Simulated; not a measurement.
## 1 ML Ni on Ru(0001), hcp site, 3 substrate layers, relaxed: exchange against strain, a fit and a prediction

One exchange coupling of 1 ML Ni on Ru(0001), hcp site, 3 substrate layers, relaxed was computed for several values of in-plane strain. Fit a simple law to all rows but one, and predict the row left out.

Main program and level: unnamed code; PBE; plane-wave spin-polarised DFT, collinear, PAW, exchange couplings from one run's states; PAW set soft_1.

## (1) Set-up

The cell holds 4 atoms: 3 Ru and 1 Ni. Its edges and angles: a = 2.706 Å, b = 2.706 Å, c = 20.351 Å, α = 90.0°, β = 90.0°, γ = 120.0°. Relaxed from a cell built as: pseudomorphic film on a typed substrate lattice, hard-sphere layer spacings, unrelaxed, 14 A of vacuum. Vacuum lies along c.

## (2) The reference run

The input, input.yaml:

```yaml
crystal:
  lattice:
    - [2.70580027, 0.0, 0.0]
    - [-1.35290013, 2.34329177, 0.0]
    - [0.0, 0.0, 20.351364]
  atoms:
    - { symbol: Ru, position: [0.0, 0.0, 0.34770609] }
    - { symbol: Ru, position: [0.66666667, 0.33333333, 0.44985127] }
    - { symbol: Ru, position: [0.0, 0.0, 0.55347035] }
    - { symbol: Ni, position: [0.66666667, 0.33333333, 0.65248529], spin: 0.4 }
magnetization:
  spin_polarized: true
kpoints:
  mp_grid: { grid: [16, 16, 1] }
  band_path:
    path:
      - [0.0, 0.0, 0.0]
      - [0.5000000003, 8.0e-10, 0.0]
      - [0.3333333336, 0.3333333339, 0.0]
      - [0.0, 0.0, 0.0]
    npoints: 11
hamiltonian:
  xc: pbe
  pseudopotentials: { kind: paw, paw: { folder: soft_1 } }
scf:
  occupations: { method: fermi_dirac, width: 0.1 }
  lower_state_search: "off"
output:
  write_bands: true
  eigenstates:
    nscf_kmesh: { grid: [22, 22, 1] }
    top_band: c66
    exchange_couplings: { magnetic: [{ species: Ni }] }
checkpoint:
  read: ground.run
```

Started as:

```sh
$ dft run input.yaml --threads 4 --pin off --max-ram 8192MiB --backend cpu --events-out ev --progress --plain --runs-dir out
```

Numbers of over 12 decimals in the logs are rounded to 6 here.

The log of the run:

```text
[...]
k-point 0 ↑: bands = [... 29 lower, 4.2771, 4.3470, 4.9523, 4.9523, 5.5834, 5.5834, 6.1149, 6.6348, ... 3 higher]
  k-point 1 ↑: bands = [... 29 lower, 4.3094, 4.4089, 4.8994, 4.9332, 5.5021, 5.5671, 5.8583, 6.4267, ... 3 higher]
  k-point 2 ↑: bands = [... 29 lower, 4.4257, 4.4332, 4.7309, 4.9328, 5.1568, 5.5497, 5.6240, 6.4228, ... 3 higher]
  k-point 29 ↓: bands = [... 29 lower, 4.9269, 5.3894, 5.9265, 6.5879, 6.6606, 6.9103, 7.2822, 10.8168, ... 3 higher]
[key lines of the parts left out:]
SCF converged after 3 iterations
Magnetization: 0.3813 μB (33.1907 up, 32.8093 down)
Free energy (F): -23474.031893 eV
Fermi energy:    6.008559 eV
```

The job ended after 7 min (4 threads of Arm Neoverse V1, shared host; peak memory 2.5 GiB; 28 min of CPU time).

The state is ferromagnetic, the couplings are taken by the formula for constrained moments, and E = −Σ J_ij e_i·e_j over ordered pairs of unit vectors. The series follows the Ni–Ni pairs at 2.71 Å that are the strongest in this run. The other runs scale the plane of the sheet and the atoms with it by 1 + ε, without relaxing, and converge the same order anew.

## (3) The series

| strain ε (%) | J (meV) | mean-field temperature (K) | largest moment (μB) | cheapest rotation on the mesh | gap |
| --- | --- | --- | --- | --- | --- |
| -4 | 0.4308 | 21.3 | 0.18 | not negative | none |
| -2 | ? | ? | ? | ? | ? |
| -1 | 1.206 | 58.0 | 0.33 | not negative | none |
| 0 | 1.366 | 64.8 | 0.36 | not negative | none |
| +1 | 1.491 | 69.6 | 0.39 | not negative | none |
| +2 | 1.589 | 72.8 | 0.41 | not negative | none |
| +4 | 1.732 | 76.4 | 0.45 | not negative | none |

The cheapest rotation is the lowest energy of a small turn of the moments; a negative one marks a state that is not the lowest by its couplings. Wanted: J at strain ε = -2 %.

## (4) The fit

J is a net of several terms, and no law is assured; as a first guess try a power of the distance, |J| ∝ d^(−n), a straight line of ln|J| against ln(1 + ε): ln|J| = a + b ln(1 + ε), with n = −b.

| x = ln(1 + ε) | y = ln\|J\| | x − x̄ | y − ȳ | fit |
| --- | --- | --- | --- | --- |
| -0.04082 | -0.8421 | -0.0438 | -1.02 | -0.5711 |
| -0.01005 | 0.1873 | -0.0131 | 0.00916 | -0.04518 |
| 0 | 0.3119 | -0.00302 | 0.134 | 0.1266 |
| 0.009950 | 0.3994 | 0.00693 | 0.221 | 0.2966 |
| 0.01980 | 0.4631 | 0.0168 | 0.285 | 0.4650 |
| 0.03922 | 0.5493 | 0.0362 | 0.371 | 0.7969 |

With x̄ = 0.003017 and ȳ = 0.1782, least squares gives b = Σ(x − x̄)(y − ȳ)/Σ(x − x̄)² = 17.09 and a = ȳ − b x̄ = 0.1266. At x = -0.02020 the line gives y = -0.2187, so J = 0.804 meV.

## (5) Outcome

```yaml
j_predicted_by_the_fit: 0.804 meV
j_of_the_withheld_run: 0.999 meV
mean_field_temperature_of_the_withheld_run: 48.7 K
largest_moment_of_the_withheld_run: 0.294 μB
its_cheapest_rotation_and_gap: not negative, none
```

**Reading.** The fit predicts 0.804 meV, and the withheld run gave 0.999 meV: a miss of 20 %. The line holds the rows used within 32 % of J, so this law does not describe the series. No exponent is read from so poor a fit. In 7 of the 7 runs the program gave no Tyablikov temperature (low dimensional).

Caveats: Computed site moments are counted inside spheres whose size follows the cell. Atoms were strained with the cell and not relaxed. Temperatures are mean-field values for classical spins, which lie above the model's own transition. Against total energies, removing the moments altogether costs 2.0 meV a magnetic atom in free energy at this smearing and 4.6 meV at zero width, no more than the order of the 8.4 meV that disordering costs in the model, so a model of fixed moments is doubtful. The program's own search for lower states was off in the run that this rests on.

[Logs and program files are shortened in this print: banners, set-up blocks, solver, clock and traceback lines can be left out without a mark of their own.]

[Logs are printed without paths, hosts, clocks, repeated set-up lines and the standing remarks that a program may print on its own settings, such as how far it seeks lower states.]

[Hosts, paths, dates, database ids (printed as entryN), source tags and the programs' standing remarks are cut or masked in the printed files.]

[Where a cell is said to come from a database of computed structures, the database is the Materials Project.]
